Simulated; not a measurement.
# Stack of 1T-ZrSSe under 1T-ZnBr2, shifted by two thirds of the diagonal in a perpendicular field

Aim: how the stack of 1T-ZrSSe under 1T-ZnBr2, shifted by two thirds of the diagonal screens a field along its normal, and what the field does to its bands. A positive field points along +c.

Method: plane-wave DFT, PBE-D3(BJ), built-in PAW.

### 1. The structure

The cell holds 6 atoms: 1 Se, 1 Zr, 1 S, 2 Br and 1 Zn. Its edges and angles: a = 3.527 Å, b = 3.527 Å, c = 49.429 Å, α = 90.0°, β = 90.0°, γ = 120.0°. Regions: layer 1: 1T-ZrSSe, 3 atoms (1 Se, 1 Zr and 1 S); layer 2: 1T-ZnBr2, 3 atoms (2 Br and 1 Zn). Vacuum lies along c.

### 2. Relaxation

The starting cell is a guess, so the in-plane lattice and the atoms are relaxed first, with the slab cut off from its images along the normal.

Input file input.yaml:

```yaml
crystal:
  lattice:
    - [3.527297, 0.0, 0.0]
    - [-1.7636485, 3.0547288087, 0.0]
    - [0.0, 0.0, 49.4288905499]
  atoms:
    - { symbol: Se, position: [0.6666666667, 0.3333333333, 0.4066447735] }
    - { symbol: Zr, position: [0.0, 0.0, 0.4425484869] }
    - { symbol: S, position: [0.3333333333, 0.6666666667, 0.4734530256] }
    - { symbol: Br, position: [0.3333333333, 0.6666666667, 0.5361693836] }
    - { symbol: Zn, position: [0.6666666667, 0.3333333333, 0.5647623051] }
    - { symbol: Br, position: [0.0, 0.0, 0.5933552265] }
  periodic: [true, true, false]
kpoints:
  mp_grid: { grid: [12, 12, 1] }
hamiltonian:
  xc: pbe
  dispersion: d3bj
scf:
  occupations: { method: fermi_dirac, width: 0.05 }
  convergence: { dr2_threshold: 1.0e-09 }
relax:
  f_tol: 0.004
  max_steps: 90
  cell: {}
output:
  write_potential: true
  write_density: true
  volumetric_format: npy
```

Command:

```bash
$ dft run input.yaml --threads 4 --pin off --max-ram 6144MiB --backend cpu --events-out ev --progress --plain --runs-dir out
```

Numbers of over 12 decimals in the logs are rounded to 6 here.

What it wrote:

```text
Warning: relax.cell: scf.convergence.dr2_threshold = 1e-9 eV is looser than the 1.6227170362e-10 eV advised for a relaxation that steers and ends on the stress (1e-10 eV for each atom of the cell: 6, times the square of relax.cell.stress_2d_tol = 0.05 N/m over 19.2 Å (the atoms' height at the walk's start and 5 Å past either face), 2.600e-2 GPa, over a crystal's default 0.05). What an SCF threshold leaves in a stress goes as its square root, and in the free energy as the threshold itself, and one threshold admits the most on a small cell: [figures from the program's tests cut] Set scf.convergence.dr2_threshold to 1.6227170362e-10 eV or tighter. [rest of the remark cut]
Engine: dft, x86_64-unknown-linux-gnu
Pseudopotentials: kind: paw
Pseudopotential: Se, paw, valence charge 16, recommended cutoff 420 eV (normal), Se.paw
Pseudopotential: Zr, paw, valence charge 12, recommended cutoff 420 eV (normal), Zr.paw
Pseudopotential: S, paw, valence charge 6, recommended cutoff 420 eV (normal), S.paw
Pseudopotential: Br, paw, valence charge 7, recommended cutoff 420 eV (normal), Br.paw
Pseudopotential: Zn, paw, valence charge 12, recommended cutoff 420 eV (normal), Zn.paw
Functional definition: PBE
  parameter kappa = 0.804
  parameter beta = 0.066725
  exchange = pbe_x(kappa = kappa, mu = beta*pi^2/3)
  correlation = pbe_c(beta = beta)
Crystal: 6 atoms, lattice volume = 532.593 Å³
Basis set: ecut = 420 eV, 10299 PW (Γ), exchange–correlation on 48×48×720 points (8 copies of the dense FFT grid, shifted against one another)
Bands: 36, of which v1, the nominal top of the filled ones, is band 30 counted from 1 (29 counted from 0)
Symmetry: 6 space group operations
Space group: P3m1 (ITA 156), of the structure as read, at distance tolerance 8.1e-5 Å
k-points: 19 of 144 (time reversal used)
Non-local potential: Se, projectors of the file, l = 0: 2, l = 1: 2, l = 2: 3, l = 3: 1
Non-local potential: Zr, projectors of the file, l = 0: 3, l = 1: 2, l = 2: 2, l = 3: 2
Non-local potential: S, projectors of the file, l = 0: 2, l = 1: 2, l = 2: 2
Non-local potential: Br, projectors of the file, l = 0: 2, l = 1: 2, l = 2: 2
Non-local potential: Zn, projectors of the file, l = 0: 2, l = 1: 2, l = 2: 3, l = 3: 1
PAW form: soft (Blöchl's): semilocal exchange-correlation on the pseudo side does not see the compensation charge
PAW one-centre angular grid: Se, 590 points (default); XC on 64 Gauss nodes
PAW one-centre angular grid: Zr, 590 points (default); XC on 64 Gauss nodes
PAW one-centre angular grid: S, 110 points (default); XC on 64 Gauss nodes
PAW one-centre angular grid: Br, 110 points (default); XC on 64 Gauss nodes
PAW one-centre angular grid: Zn, 590 points (default); XC on 64 Gauss nodes
Initial density: superposition of atomic densities (neutral atoms: chi_scale 0, normalization atom), corrected by the library's trained network
Initial wavefunctions: pseudopotential atomic-orbital guess
Functional: x = pbe(κ = 0.804, μ = 0.219515), c = pbe(β = 0.066725)
SCF iter   1: F=—  HF=-19448.131709 eV  |F-HF|=—  |Δ(HF+E_count)|=         —  Δρ=1.41e-3  dr2=1.25e-1  ethr=1.77e-3  ⟨swp⟩=18.3  Hψ=5298  notcnv=0  defer=4
preconditioner: auto → LDOS  [insulator: Δε(μ)=0.174 eV  Ē_g=9.300 eV  σ=0.050 eV  W_gap=0.56  n_scr=28 (ndim 8)  ℏωp=10.4 eV  f_vac=0.737  D(μ)=0.53/eV (n_scr^D=6)  ε∞_Penn≈2.3  β→1.0]
SCF iter   2: F=—  HF=-19448.153618 eV  |F-HF|=—  |Δ(HF+E_count)|=   2.19e-2  Δρ=2.42e-3  dr2=3.60e-1  ethr=2.09e-4  ⟨swp⟩=4.7  Hψ=1639  notcnv=0  defer=20  recentre
SCF iter   3: F=—  HF=-19448.123251 eV  |F-HF|=—  |Δ(HF+E_count)|=   3.04e-2  Δρ=3.91e-4  dr2=9.06e-3  ethr=2.09e-4  ⟨swp⟩=3.7  Hψ=1128  notcnv=0  defer=20
SCF iter   4: F=—  HF=-19448.123431 eV  |F-HF|=—  |Δ(HF+E_count)|=   1.80e-4  Δρ=2.73e-4  dr2=5.50e-4  ethr=1.51e-5  ⟨swp⟩=2.7  Hψ=1225  notcnv=0  defer=19
SCF iter   5: F=—  HF=-19448.123412 eV  |F-HF|=—  |Δ(HF+E_count)|=   1.87e-5  Δρ=7.15e-5  dr2=6.77e-5  ethr=9.17e-7  ⟨swp⟩=3.1  Hψ=1309  notcnv=0  defer=19
SCF iter   6: F=—  HF=-19448.123451 eV  |F-HF|=—  |Δ(HF+E_count)|=   3.82e-5  Δρ=5.41e-5  dr2=3.43e-5  ethr=1.13e-7  ⟨swp⟩=3.0  Hψ=1377  notcnv=0  defer=19
SCF iter   7: F=—  HF=-19448.123444 eV  |F-HF|=—  |Δ(HF+E_count)|=   6.39e-6  Δρ=2.11e-5  dr2=2.23e-6  ethr=5.72e-8  ⟨swp⟩=2.5  Hψ=1131  notcnv=0  defer=19
SCF iter   8: F=—  HF=-19448.123483 eV  |F-HF|=—  |Δ(HF+E_count)|=   3.92e-5  Δρ=7.86e-6  dr2=3.77e-7  ethr=3.72e-9  ⟨swp⟩=3.2  Hψ=1558  notcnv=0  defer=19
SCF iter   9: F=—  HF=-19448.123484 eV  |F-HF|=—  |Δ(HF+E_count)|=   6.08e-7  Δρ=3.03e-6  dr2=4.41e-8  ethr=6.28e-10  ⟨swp⟩=2.7  Hψ=1224  notcnv=0  defer=19
SCF iter  10: F=—  HF=-19448.123484 eV  |F-HF|=—  |Δ(HF+E_count)|=   1.64e-7  Δρ=1.17e-6  dr2=8.66e-9  ethr=7.36e-11  ⟨swp⟩=3.1  Hψ=1519  notcnv=0  defer=19
SCF iter  11: F=-19448.123484 eV  HF=-19448.123484 eV  |F-HF|=7.39e-9  |Δ(HF+E_count)|=   4.06e-8  Δρ=2.74e-7  dr2=3.34e-10  ethr=1.67e-12  ⟨swp⟩=10.5  Hψ=6644  notcnv=0
SCF 1 converged in 11 iterations: F = -19448.123484 eV  dr2 = 3.34e-10
  greatest PAW one-centre occupation: 1.000 electrons in one spin orbital (limit 2), on the Se atom at site 0 (counted from 0), in its partial waves of l = 2
relax step   1: F+E_penalty+E_count = -19448.12348428 eV  Δ(F+E_penalty+E_count) = +0.000e0 eV  max|allowed force component| = 1.473e0 eV/Å  Δτ_max = 0.0000 Å  P = +10.391 N/m  Ω = 532.593 Å³  fix = [c, alpha, beta]  reactions: c +0.000 N/m  (11 SCF iters, accepted)
Crystal: 6 atoms, lattice volume = 557.750 Å³
Basis set: ecut = 420 eV, 10749 PW (Γ), exchange–correlation on 48×48×720 points (8 copies of the dense FFT grid, shifted against one another)
Initial density: handed on by an earlier stage of this run
Initial wavefunctions: those handed on with the density
iter 1 solved again at ethr=1.56e-4 eV; its pass at ethr=3.10e-3 eV (dr2=9.38e-2 eV) is discarded
SCF iter   1: F=—  HF=-19448.596149 eV  |F-HF|=—  |Δ(HF+E_count)|=         —  Δρ=3.28e-3  dr2=9.35e-2  ethr=1.56e-4  ⟨swp⟩=2.9  Hψ=5577  notcnv=0
preconditioner: auto → Resta (q_TF=auto, 1.882 Å⁻¹)  ε∞=2.2  [insulator: Δε(μ)=0.462 eV  Ē_g=9.238 eV  σ=0.050 eV  W_gap=0.98  n_scr=28 (ndim 8)  ℏωp=10.2 eV  f_vac=0.736  D(μ)=0.02/eV (n_scr^D=0)  ε∞_Penn≈2.2  vacuum switching on, ρ_ref=6.2e-3 e/Å³]
SCF iter   2: F=—  HF=-19448.585348 eV  |F-HF|=—  |Δ(HF+E_count)|=   1.08e-2  Δρ=1.63e-3  dr2=6.40e-2  ethr=1.56e-4  ⟨swp⟩=3.5  Hψ=1152  notcnv=0
SCF iter   3: F=—  HF=-19448.580966 eV  |F-HF|=—  |Δ(HF+E_count)|=   4.38e-3  Δρ=1.28e-3  dr2=3.33e-2  ethr=1.07e-4  ⟨swp⟩=3.2  Hψ=1306  notcnv=0  defer=16
[...]
SCF 3 converged in 13 iterations: F = -19448.706397 eV  dr2 = 1.89e-10
relax step   3: F+E_penalty+E_count = -19448.70639679 eV  Δ(F+E_penalty+E_count) = -1.286e-1 eV  max|allowed force component| = 2.825e-1 eV/Å  Δτ_max = 0.1925 Å  P = +2.607 N/m  Ω = 577.724 Å³  energy of the carried Pulay correction = -2.775e-3 eV  fix = [c, alpha, beta]  reactions: c +0.000 N/m  (13 SCF iters, accepted)
[...]
relax step   4: F+E_penalty+E_count = -19448.72603866 eV  Δ(F+E_penalty+E_count) = -1.964e-2 eV  max|allowed force component| = 2.004e-1 eV/Å  Δτ_max = 0.0523 Å  P = -0.542 N/m  Ω = 590.990 Å³  energy of the carried Pulay correction = -3.549e-3 eV  fix = [c, alpha, beta]  reactions: c -0.000 N/m  (10 SCF iters, accepted)
[...]
relax step   5: F+E_penalty+E_count = -19448.73117618 eV  Δ(F+E_penalty+E_count) = -5.138e-3 eV  max|allowed force component| = 1.970e-2 eV/Å  Δτ_max = 0.0248 Å  P = -0.011 N/m  Ω = 590.764 Å³  energy of the carried Pulay correction = -3.536e-3 eV  fix = [c, alpha, beta]  reactions: c -0.000 N/m  (9 SCF iters, accepted)
[...]
relax step   6: F+E_penalty+E_count = -19448.73124763 eV  Δ(F+E_penalty+E_count) = -7.145e-5 eV  max|allowed force component| = 1.141e-3 eV/Å  Δτ_max = 0.0062 Å  P = -0.001 N/m  Ω = 590.532 Å³  energy of the carried Pulay correction = -3.522e-3 eV  fix = [c, alpha, beta]  reactions: c -0.000 N/m  (8 SCF iters, accepted)
Basis set: ecut = 420 eV, 11625 PW (Γ), exchange–correlation on 50×50×720 points (8 copies of the dense FFT grid, shifted against one another)
Initial wavefunctions: pseudopotential atomic-orbital guess (no wavefunctions were taken with the density)
iter 1 solved again at ethr=2.37e-7 eV; its pass at ethr=3.10e-3 eV (dr2=1.42e-4 eV) is discarded
SCF iter   1: F=—  HF=-19448.717495 eV  |F-HF|=—  |Δ(HF+E_count)|=         —  Δρ=3.45e-4  dr2=2.02e-5  ethr=2.37e-7  ⟨swp⟩=5.2  Hψ=8040  notcnv=0
preconditioner: auto → Resta (q_TF=auto, 1.864 Å⁻¹)  ε∞=2.3  [insulator: Δε(μ)=0.679 eV  Ē_g=8.834 eV  σ=0.050 eV  W_gap=1.00  n_scr=28 (ndim 8)  ℏωp=9.9 eV  f_vac=0.730  D(μ)=0.00/eV (n_scr^D=0)  ε∞_Penn≈2.3  vacuum switching on, ρ_ref=5.7e-3 e/Å³]
SCF iter   2: F=—  HF=-19448.729039 eV  |F-HF|=—  |Δ(HF+E_count)|=   1.15e-2  Δρ=1.80e-4  dr2=1.23e-5  ethr=3.37e-8  ⟨swp⟩=3.5  Hψ=1474  notcnv=0
SCF iter   3: F=—  HF=-19448.733663 eV  |F-HF|=—  |Δ(HF+E_count)|=   4.62e-3  Δρ=5.65e-5  dr2=1.58e-6  ethr=2.06e-8  ⟨swp⟩=2.5  Hψ=1155  notcnv=0
SCF iter   4: F=—  HF=-19448.734493 eV  |F-HF|=—  |Δ(HF+E_count)|=   8.31e-4  Δρ=6.28e-6  dr2=2.34e-7  ethr=2.63e-9  ⟨swp⟩=3.1  Hψ=1340  notcnv=0
SCF iter   5: F=—  HF=-19448.734509 eV  |F-HF|=—  |Δ(HF+E_count)|=   1.56e-5  Δρ=3.77e-6  dr2=5.26e-7  ethr=3.90e-10  ⟨swp⟩=2.5  Hψ=1180  notcnv=0
SCF iter   6: F=—  HF=-19448.734510 eV  |F-HF|=—  |Δ(HF+E_count)|=   1.33e-6  Δρ=1.85e-6  dr2=6.62e-9  ethr=3.90e-10  ⟨swp⟩=2.6  Hψ=952  notcnv=0
SCF iter   7: F=—  HF=-19448.734514 eV  |F-HF|=—  |Δ(HF+E_count)|=   3.13e-6  Δρ=4.65e-7  dr2=1.57e-9  ethr=1.10e-11  ⟨swp⟩=3.3  Hψ=1575  notcnv=0
SCF iter   8: F=-19448.734514 eV  HF=-19448.734514 eV  |F-HF|=1.33e-7  |Δ(HF+E_count)|=   2.95e-7  Δρ=1.93e-7  dr2=1.78e-10  ethr=1.67e-12  ⟨swp⟩=14.6  Hψ=5780  notcnv=0
SCF 7 converged in 8 iterations: F = -19448.734514 eV  dr2 = 1.78e-10
relax step   7: F+E_penalty+E_count = -19448.73451401 eV  Δ(F+E_penalty+E_count) = -3.266e-3 eV  max|allowed force component| = 1.488e-3 eV/Å  Δτ_max = 0.0000 Å  P = -0.004 N/m  Ω = 590.532 Å³  fix = [c, alpha, beta]  reactions: c -0.000 N/m  stress off target by 3.95e-3 N/m on what of the cell is left free  SCF on the basis re-selected at this cell (its energy is not comparable with the rows above)  (8 SCF iters)
basis re-selected at this cell: Δ(F+E_penalty+E_count) = -3.266e-3 eV, ΔP = -0.003 N/m vs the last step (what re-selecting the basis moved, of the pressure what is left beyond the Pulay correction that the steps carried, after the strain that the cell walked since its last selection, with what the two solves' SCF thresholds leave and, on support functions, any second-order correction that the steps lacked; it is no measure of the basis error at this ecutwfc). The dense FFT grid was sized anew with the basis: this SCF ran on 25×25×360 points, the steps before it on 24×24×360, so part of this shift can come from that change (see relax.cell in the input reference). [rest of the remark cut]
WARN: The input density's exchange-correlation potential varies sharply where the density is thin. Do not read a vacuum level from v_tot or v_xc, or from such a field of the output density. On a cell that repeats whose density bears no net charge and no dipole along the vacuum's axis use v_es (v_loc + v_h of the components); under efield.dipole_correction with no amplitude use v_es + v_field, which holds any external [...]
SCF converged after 8 iterations
Free energy (F): -19448.734514 eV
Harris-Foulkes:  -19448.734514 eV  (|F-HF|=1.33e-7)
Internal energy: -19448.734471 eV  (E = F + TS)
E sigma→0 (E₀):  -19448.734492 eV
Entropy (-TS):   -0.000043 eV (-0.007 meV/atom)
Fermi energy:    -5.452475 eV
--- Per-component energies (eV) ---
  E_band       = -1313.839327
  E_kinetic    = 955.735304
  E_local      = -228785.864990  (includes V_loc(G=0)·N_el)
  E_nonlocal   = 269.635956
  E_hartree    = 113587.049375
  E_xc         = -1028.406058
  E_vxc        = -634.659793  (∫ρ·V_xc dr)
  E_paw        = -11790.433683  (= ΣΔE_a)
  E_vpaw       = -292.782412  (= ΣTr[D̂ρ^β])
  E_aug_tail   = -0.000946  (compensation charges beyond the density's cutoff)
  E_ewald      = 107345.125415
  E_disp       = -1.574843  (pairwise vdW)
  E_smearing   = -0.000043  (= −TS)
  E_closure    = -0.000000  (closes the sum)
  Σ components = -19448.734514   (vs F -19448.734514, Δ=0.00e0)
--- Forces (eV/Å), atoms counted from 1 ---
  atom   1  Se     0.00000000    -0.00000000     0.00052969
  atom   2  Zr     0.00000000     0.00000000    -0.00123254
  atom   3  S      0.00000000     0.00000000    -0.00088580
  atom   4  Br     0.00000000     0.00000000     0.00148752
  atom   5  Zn     0.00000000     0.00000000     0.00075710
  atom   6  Br    -0.00000000    -0.00000000    -0.00065744
  max |Σ_I F_I| component: 1.49e-6 eV/Å
--- 2D stress c σ (N/m, compression-positive) ---
       -0.003945       0.000000       0.000000
        0.000000      -0.003945       0.000000
        0.000000       0.000000      -0.000000
  P = ½ c Tr σ = -0.0039 N/m
--- Band table (eV; the first three rows and the last of 19) ---
  k-point 0: bands = [... 26 lower, -7.0176, -6.8804, -5.7665, -5.7665, -4.5144, -4.5144, -3.7729, -3.2237, ... 2 higher]
  k-point 1: bands = [... 26 lower, -7.0040, -6.7484, -6.2856, -6.0028, -4.4369, -4.2407, -3.6194, -2.9709, ... 2 higher]
  k-point 2: bands = [... 26 lower, -7.3346, -7.0259, -6.4711, -6.3881, -4.5253, -3.7620, -3.3249, -2.5746, ... 2 higher]
  k-point 18: bands = [... 26 lower, -7.7786, -7.7545, -7.6649, -7.5068, -3.7690, -3.2780, -3.0028, -2.7632, ... 2 higher]
  the weakly bound empty levels are not read free of the cell's end (no_gap_told)
--- Relaxed structure (6 steps of the walk, 6 accepted, 1 SCFs on fresh bases) ---
  F+E_penalty+E_count = -19448.73451401 eV   max|allowed force component| = 1.488e-3 eV/Å   (the final SCF, on the basis selected at the relaxed cell)
  cell:  # Å, volume = 590.5318 Å³
    - [3.714205, 0, 0]
    - [-1.857103, 3.216596, 0]
    - [0, 0, 49.4288905499]
  atoms:
    - { symbol: Se, position: [0.666667, 0.333333, 0.404824] }
    - { symbol: Zr, position: [-9.438376360092004e-18, -2.6966789600262843e-18, 0.438045] }
    - { symbol: S, position: [0.333333, 0.666667, 0.466181] }
    - { symbol: Br, position: [0.333333, 0.666667, 0.538922] }
    - { symbol: Zn, position: [0.666667, 0.333333, 0.569273] }
    - { symbol: Br, position: [1.3274643506612828e-17, 3.7927552876034496e-18, 0.599689] }
```

The job ended after 3.5 min (4 threads of Intel Xeon at 2.50GHz (Skylake/Cascade Lake), shared host; peak memory 1.2 GiB; 13 min of CPU time).

Step by step:

```
step  energy less that of the first step (eV)  largest force component (eV/Å)  volume (Å³)
   1                                   0.0000                          1.4729       532.59
   2                                  -0.4543                          0.6534       557.75
   3                                  -0.5829                          0.2825       577.72
   4                                  -0.6026                          0.2004       590.99
   5                                  -0.6077                          0.0197       590.76
   6                                  -0.6078                          0.0011       590.53
  7*                                  -0.6110                          0.0015       590.53
```

Relaxation steps marked * repeat the geometry before them on a plane-wave basis chosen anew for their cell, so energy and pressure can jump there.

The run keeps the 6 symmetry operations that it works with, so distortions that break them were not tested.

```
cell as run  before  after  change
      a (Å)   3.527  3.714  +5.3 %
      b (Å)   3.527  3.714  +5.3 %
```

The atoms that moved most (Å, along periodic axes as changes of fractional coordinates times the final cell, across vacuum about the mean position):

```
atom     dx     dy      dz  length
  S3  0.000  0.000  -0.359   0.359
 Br6  0.000  0.000   0.313   0.313
 Zn5  0.000  0.000   0.223   0.223
 Zr2  0.000  0.000  -0.223   0.223
 Br4  0.000  0.000   0.136   0.136
 Se1  0.000  0.000  -0.090   0.090
```

The relaxed structure:

```xyz
6
Lattice="3.7142 0.0000 0.0000 -1.8571 3.2166 0.0000 0.0000 0.0000 49.4289" Properties=species:S:1:pos:R:3
Se    1.8571    1.0722   20.0100
Zr    0.0000    0.0000   21.6521
S     0.0000    2.1444   23.0428
Br    0.0000    2.1444   26.6383
Zn    1.8571    1.0722   28.1385
Br    0.0000    0.0000   29.6420
```

The lattice constant a goes from 3.527 to 3.714 Å.

(Part 1 of 3 ends here.)

[Logs are printed without paths, hosts, clocks, repeated set-up lines and the standing remarks that a program may print on its own settings, such as how far it seeks lower states.]

[Hosts, paths, dates, database ids (printed as entryN), source tags and the programs' standing remarks are cut or masked in the printed files.]

[Maps of the electrostatic potential energy from the program leave out the sawtooth potential of an applied field or a dipole correction, so their vacuum need not be flat; planar profiles and work functions include it.]
